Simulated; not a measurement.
Entries from a set of simulations; values are calculated unless marked as measured.

### SrScSiH (built on the sites of a database entry of SrAlSiH): phonons and vibrational spectra

It takes space group P-6m2 (No. 187, hexagonal). The conventional cell has a = 4.526 Å, b = 4.526 Å, c = 4.361 Å, α = 90.00°, β = 90.00°, γ = 120.00°. Nearest to Sr lie 3 H at 2.61 Å and 6 Sc at 3.40 Å and 6 Si at 3.40 Å. Nearest to Sc lie 2 H at 2.18 Å and 3 Si at 2.61 Å. Si has 3 Sc at 2.61 Å and 6 H at 3.40 Å and 6 Sr at 3.40 Å nearest. Nearest to H lie 2 Sc at 2.18 Å and 3 Sr at 2.61 Å. Farther neighbours are not listed.

```xyz
4
Lattice="4.5258 0.0000 0.0000 -2.2629 3.9195 0.0000 0.0000 0.0000 4.3613" Properties=species:S:1:pos:R:3 pbc="T T T"
Sr    0.0000    0.0000    0.1341
Sc    2.2629    1.3065    2.3147
Si    0.0000    2.6130    2.3147
H     2.2629    1.3065    0.1341
```

```
method                                                  : DFT LDA, scalar-relativistic, plane waves, PAW
program                                                 : unnamed code
settings of one run                                     : cutoff 420 eV, 12×12×12 k-mesh, 2×2×2 q-mesh, Methfessel-Paxton occupations, smearing width 0.2 eV
cost                                                    : 2 runs, 9.6 min in all on 8 threads of Arm Neoverse V1, shared host (the runs of this entry)
notes                                                   : The structure was built from a prototype and need not be the compound’s stable phase. The program’s warnings: eigensolver not converged, phonon interpolation lacks quadrupole term and structure snapped to symmetry. The relaxed cell left the space group of the starting entry, even within 0.1 Å, so it may not be the phase that the entry, or a measurement on it, describes. With no gap, or one that is small against the smearing, the frequencies hang on the k mesh and the smearing, most of all near Kohn anomalies. A phonon run warned that its eigensolver left some bands unconverged in a pass. The starting cell was built on a prototype and not taken from a measurement, so the phase need not exist. The q mesh stands for a supercell only 8.7 Å across, so branches between the solved wavevectors are rough. These are harmonic frequencies at zero temperature: anharmonic shifts, linewidths and thermal expansion are left out.
space group (within 0.01 Å)                             : P-6m2
volume per atom                                         : 19.3 Å³
electronic character                                    : no gap on this mesh
highest optical mode at the zone centre (no LO-TO term) : 890 cm⁻¹
lowest optical zone-centre mode                         : 142 cm⁻¹
lowest mode on the q mesh (acoustic modes at Γ apart)   : 84.0 cm⁻¹
highest frequency on the path or at a solved wavevector : 1056 cm⁻¹
zero-point energy per atom                              : 61.4 meV
heat capacity at 300 K                                  : 19.6 J/(mol atoms K)
vibrational entropy at 300 K                            : 25.0 J/(mol atoms K)
Debye temperature (second moment)                       : 800 K
imaginary modes on the 2×2×2 q mesh                     : none
```

The structure is a minimum as far as tested: no mode is imaginary at the 4 irreducible wavevectors of the 2×2×2 mesh, and the softest away from the acoustic zeros lies at 84 cm⁻¹. The optical modes at Γ span 142 to 890 cm⁻¹.

[Logs are printed without paths, hosts, clocks, repeated set-up lines and the standing remarks that a program may print on its own settings, such as how far it seeks lower states.]

[Hosts, paths, dates, database ids (printed as entryN), source tags and the programs' standing remarks are cut or masked in the printed files.]
